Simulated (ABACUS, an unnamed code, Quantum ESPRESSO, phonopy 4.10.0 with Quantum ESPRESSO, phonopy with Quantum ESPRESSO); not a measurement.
# BaY (Pm-3m): zone-centre modes from displaced atoms

Is this structure of BaY (Pm-3m) stable at the zone centre?

Program: Quantum ESPRESSO 7.5. Level of theory: DFT LDA, scalar-relativistic, plane waves, PseudoDojo norm-conserving pseudopotentials (first level). Results are calculated unless marked as measured.

Most raw output is cut from this account.

The structure was built from a prototype and need not be the compound's stable phase.

**1. Starting point**

The structure is cubic, space group Pm-3m (No. 221). The conventional cell has a = 4.501 Å, b = 4.501 Å, c = 4.501 Å, α = 90.00°, β = 90.00°, γ = 90.00°. Nearest to Ba lie 8 Y at 3.90 Å. Nearest to Y lie 8 Ba at 3.90 Å. Farther neighbours are not listed.

**2. A probe with smearing**

A cheap run with smearing and empty bands tells whether the crystal has a gap, which sets the smearing width and the k meshes later on.

This step: DFT LDA, scalar-relativistic, plane waves, PAW; PAW set soft_1 (unnamed code).

File input.yaml:

```yaml
crystal:
  lattice:
    - [4.50123423, 0.0, 0.0]
    - [0.0, 4.50123423, 0.0]
    - [0.0, 0.0, 4.50123423]
  atoms:
    - { symbol: Ba, position: [0.0, 0.0, 0.0] }
    - { symbol: "Y", position: [0.5, 0.5, 0.5] }
kpoints:
  mp_grid: { grid: [4, 4, 4] }
hamiltonian:
  xc: lda
  pseudopotentials: { kind: paw, paw: { folder: soft_1 }, xc_functional: pbe }
scf:
  occupations: { method: gaussian, width: 0.1 }
output:
  forces: true
  stress: true
  eigenvalues: true
```

Command:

```bash
dft run input.yaml --threads 2 --pin off --max-ram 5120MiB --backend cpu --events-out ev --progress --plain --runs-dir out
```

Elapsed: 0.87 s, on 2 threads of AMD EPYC 7B13 (Zen 3), shared host; peak memory 0.35 GiB; 1.4 s of CPU time.

Worked out from the results:

```
pressure          : -2.794 GPa
volume per atom   : 45.60 Å³
gap on the k-mesh : 0 eV
```

No gap opens on this mesh, so smearing is kept; the start stands at -2.8 GPa.

**3. Relaxing the cell, ABACUS LDA**

A level has its own equilibrium cell, which is sought here. Plane waves with PseudoDojo NC potentials: the basis doesn't move with the atoms and converges with the cutoff.

This step: DFT LDA, scalar-relativistic, plane waves, PseudoDojo norm-conserving pseudopotentials (ABACUS 3.10.1).

File relax.py:

```python
import os
import numpy as np
from ase.io import read, write
import re
import subprocess
from ase.calculators.calculator import Calculator, all_changes
from ase.data import atomic_masses, atomic_numbers
from ase.units import Bohr, GPa
from ase.constraints import FixSymmetry
from ase.optimize import BFGS
from ase.filters import FrechetCellFilter

INPUT = """INPUT_PARAMETERS
calculation scf
basis_type pw
dft_functional lda
ecutwfc 75.0
pseudo_dir ../pseudo
smearing_method fd
smearing_sigma 0.00735
scf_thr 1e-10
scf_nmax 200
mixing_type broyden
mixing_beta 0.5
symmetry 1
cal_force 1
cal_stress 1
"""
KPT = "K_POINTS\n0\nGamma\n10 10 10 0 0 0\n"


class Abacus(Calculator):
    implemented_properties = ['energy', 'free_energy', 'forces', 'stress']

    def calculate(self, atoms=None, properties=None, system_changes=all_changes):
        super().calculate(atoms, properties, system_changes)
        a, d = self.atoms, self.directory
        elements = list(dict.fromkeys(a.symbols))
        stru = 'ATOMIC_SPECIES\n' + ''.join(f'{e} {atomic_masses[atomic_numbers[e]]:.4f} {e}.upf\n' for e in elements)
        stru += f'\nLATTICE_CONSTANT\n{1 / Bohr:.10f}\n\nLATTICE_VECTORS\n' + ''.join('%.10f %.10f %.10f\n' % tuple(v) for v in a.cell)
        stru += '\nATOMIC_POSITIONS\nDirect\n'
        for e in elements:
            x = a.get_scaled_positions(wrap=False)[a.symbols == e]
            stru += f'\n{e}\n0.0\n{len(x)}\n' + ''.join('%.10f %.10f %.10f 1 1 1\n' % tuple(v) for v in x)
        os.makedirs(d, exist_ok=True)
        for name, text in (('INPUT', INPUT), ('KPT', KPT), ('STRU', stru)):
            open(f'{d}/{name}', 'w').write(text)
        subprocess.run('abacus > abacus.out', shell=True, cwd=d, check=True)
        log = open(f'{d}/OUT.ABACUS/running_scf.log').read()
        if 'convergence has not been achieved' in log:
            raise RuntimeError('SCF not converged')
        rows = lambda head, n, k: np.array([l.split()[-3:] for l in log.split(head)[-1].split('\n') if len(l.split()) == k and re.search(r'\d\.\d', l)][:n], float)
        self.results['energy'] = self.results['free_energy'] = float(re.findall(r'!FINAL_ETOT_IS\s+(\S+)', log)[-1])
        self.results['forces'] = rows('TOTAL-FORCE (eV/Angstrom)', len(a), 4)
        if 'TOTAL-STRESS' in log:
            self.results['stress'] = -rows('TOTAL-STRESS (KBAR)', 3, 3).flat[[0, 4, 8, 5, 2, 1]] * 0.1 * GPa


def calculator(label):
    return Abacus(directory=label)

atoms = read('POSCAR')
atoms.set_constraint(FixSymmetry(atoms, symprec=1e-3))
atoms.calc = calculator('relax')
opt = BFGS(FrechetCellFilter(atoms), trajectory='relax.traj')
if not opt.run(fmax=0.002, steps=80):
    raise RuntimeError('relaxation not converged')
print('cell', atoms.cell.cellpar().round(4), 'volume per atom', round(atoms.get_volume() / len(atoms), 4))
```

File POSCAR:

```
Ba Y 
 1.0000000000000000
     4.5012342299999997    0.0000000000000000    0.0000000000000000
     0.0000000000000000    4.5012342299999997    0.0000000000000000
     0.0000000000000000    0.0000000000000000    4.5012342299999997
 Ba  Y  
   1   1
Direct
  0.0000000000000000  0.0000000000000000  0.0000000000000000
  0.4999999999999999  0.4999999999999999  0.4999999999999999
```

Command:

```bash
OMP_NUM_THREADS=2 python relax.py
```

The run was cut off at its time limit.

The time allotted to this level ran out, so this level gives no phonons.

**4. The level's own cell, Quantum ESPRESSO LDA**

This step: DFT LDA, scalar-relativistic, plane waves, PseudoDojo norm-conserving pseudopotentials (Quantum ESPRESSO 7.5).

File relax.py:

```python
import os
import numpy as np
from ase.io import read, write
from ase.calculators.espresso import Espresso, EspressoProfile
from ase.constraints import FixSymmetry
from ase.optimize import BFGS
from ase.filters import FrechetCellFilter

def calculator(label):
    return Espresso(profile=EspressoProfile(command='mpirun -n 2 pw.x -nk 2', pseudo_dir=os.path.abspath('pseudo')), directory=label,
                    pseudopotentials={'Ba': 'Ba.upf', 'Y': 'Y.upf'}, kpts=(10, 10, 10),
                    input_data=dict(ecutwfc=75.0, ecutrho=300.0, occupations='smearing', smearing='fd', degauss=0.00735, conv_thr=1e-10,
                                    mixing_beta=0.7, electron_maxstep=200, tprnfor=True, tstress=True))

atoms = read('POSCAR')
atoms.set_constraint(FixSymmetry(atoms, symprec=1e-3))
atoms.calc = calculator('relax')
opt = BFGS(FrechetCellFilter(atoms), trajectory='relax.traj')
if not opt.run(fmax=0.002, steps=80):
    raise RuntimeError('relaxation not converged')
print('cell', atoms.cell.cellpar().round(4), 'volume per atom', round(atoms.get_volume() / len(atoms), 4))
```

POSCAR is that of step 3.

Command:

```bash
python relax.py
```

Step by step:

```csv
step,energy less that of the first step (eV),volume (Å³)
1,0.0000,91.20
2,-0.0274,89.61
3,-0.1458,75.24
4,-0.1476,76.77
5,-0.1476,76.62
```

| conventional cell, symmetrised | before | after | change |
| --- | --- | --- | --- |
| a (Å) | 4.501 | 4.247 | -5.6 % |
| b (Å) | 4.501 | 4.247 | -5.6 % |
| c (Å) | 4.501 | 4.247 | -5.6 % |
| volume (Å³/atom) | 45.60 | 38.31 | -16.0 % |

Final coordinates:

```
CELL_PARAMETERS angstrom
4.24735 0.00000 0.00000
0.00000 4.24735 0.00000
0.00000 0.00000 4.24735
ATOMIC_POSITIONS crystal
Ba 0.00000 0.00000 0.00000
Y 0.50000 0.50000 0.50000
```

Worked out from the results:

```
volume per atom : 38.31 Å³
```

The cutoff is raised for this step, since the stress converges more slowly than the forces and a low one would shrink the cell.

**5. Displaced cells, Quantum ESPRESSO LDA (own cell)**

At the zone centre all cells move alike, so single atoms of the unit cell are moved, by 0.01 Å along the few directions that symmetry leaves unlike.

File forces.py:

```python
import os
import numpy as np
from ase.io import read, write
from ase.calculators.espresso import Espresso, EspressoProfile
from glob import glob

def calculator(label):
    return Espresso(profile=EspressoProfile(command='mpirun -n 2 pw.x -nk 2', pseudo_dir=os.path.abspath('pseudo')), directory=label,
                    pseudopotentials={'Ba': 'Ba.upf', 'Y': 'Y.upf'}, kpts=(10, 10, 10),
                    input_data=dict(ecutwfc=60.0, ecutrho=240.0, occupations='smearing', smearing='fd', degauss=0.00735, conv_thr=1e-10,
                                    mixing_beta=0.7, electron_maxstep=200, tprnfor=True, tstress=False))

forces = []
for name in sorted(glob('POSCAR-*')):
    atoms = read(name, format='vasp')
    atoms.calc = calculator(name.replace('POSCAR', 'disp'))
    forces.append(atoms.get_forces())
    print(name, 'energy', round(atoms.get_potential_energy(), 6), 'eV  largest force', round(float(abs(forces[-1]).max()), 5), 'eV/A', flush=True)
np.save('forces.npy', np.array(forces))
```

File POSCAR:

```
Ba Y 
 1.0000000000000000
     4.2473518999999982    0.0000000000000000    0.0000000000000000
     0.0000000000000000    4.2473518999999982    0.0000000000000000
     0.0000000000000000    0.0000000000000000    4.2473518999999982
 Ba  Y  
   1   1
Direct
  0.0000000000000000  0.0000000000000000  0.0000000000000000
  0.4999999999999999  0.4999999999999999  0.4999999999999999
```

File displace.py:

```python
import phonopy
from phonopy.interface.calculator import read_crystal_structure, write_supercells_with_displacements

cell, info = read_crystal_structure('POSCAR', interface_mode='vasp')
ph = phonopy.Phonopy(cell, supercell_matrix=[1, 1, 1], primitive_matrix='P')
ph.generate_displacements(distance=0.01)
write_supercells_with_displacements('vasp', ph.supercell, ph.supercells_with_displacements)
ph.save('phonopy_disp.yaml')
print(len(ph.supercells_with_displacements), 'displaced supercells of', len(ph.supercell), 'atoms')
```

Command:

```bash
python displace.py
python forces.py
```

The largest force component is 0.022 eV/Å.

**6. From forces to phonons, Quantum ESPRESSO LDA (own cell)**

Forces over shifts give the constants, symmetry fills in the rest, and the drift of the forces is removed so that the acoustic modes vanish at Γ.

File phonons.py:

```python
import numpy as np
import phonopy

ph = phonopy.load('phonopy_disp.yaml', produce_fc=False, is_nac=False)
f = np.load('forces.npy')
ph.forces = f - f.mean(axis=1, keepdims=True)
ph.produce_force_constants()
ph.symmetrize_force_constants()
ph.run_qpoints([[0, 0, 0]])
print('THz', np.round(ph.qpoints.frequencies[0], 3))
ph.set_irreps([0, 0, 0], degeneracy_tolerance=0.05)
ph.show_irreps()
```

Command:

```bash
python phonons.py
```

Numbers from this step:

* highest optical zone-centre mode (no LO-TO term): 104.2 cm⁻¹
* lowest optical zone-centre mode: 104.2 cm⁻¹

No LO-TO term; unit eigenvectors of the mass-weighted matrix. Modes at Γ, with each element's share of the kinetic energy:

```csv
mode,frequency (cm⁻¹),symmetry,Ba %,Y %
1,0.0,T1u,61,39
2,0.0,T1u,61,39
3,0.0,T1u,61,39
4,104.2,T1u,39,61
5,104.2,T1u,39,61
6,104.2,T1u,39,61
```

Displacements in mode 4 (104.2 cm⁻¹), the largest set to 1:
```
Ba1  0.00  0.00 -0.65
Y2   0.00  0.00  1.00
```

The lowest optical mode at Γ lies at 104 cm⁻¹.

**7. Summary of results**

```yaml
space_group_after_relaxation: Pm-3m
highest_optical_zone_centre_mode_no_lo_to_term_first_level: 104.2 cm⁻¹
```

What this shows: With Quantum ESPRESSO LDA the optical modes of BaY at the zone centre lie at 104 cm⁻¹, so it is stable at Γ. No phonons were obtained from ABACUS LDA. These are harmonic frequencies at zero temperature: anharmonic shifts and linewidths and thermal expansion are left out. Spin-orbit coupling is left out, which can matter for the heavy elements here. In a metal the frequencies hang on the k mesh and the smearing, most of all near Kohn anomalies. The runs are without spin polarisation, although the cell has an odd electron count or an open d or f shell, so a magnetic state was not tested. The unnamed code's run uses PAW files made for PBE under another functional. The structure is a hypothetical one, built on a prototype.

[Host names and launcher messages were left out of these logs when they were recorded.]

[Logs are printed without paths, hosts, clocks, repeated set-up lines and the standing remarks that a program may print on its own settings, such as how far it seeks lower states.]

[Hosts, paths, dates, database ids (printed as entryN), source tags and the programs' standing remarks are cut or masked in the printed files.]
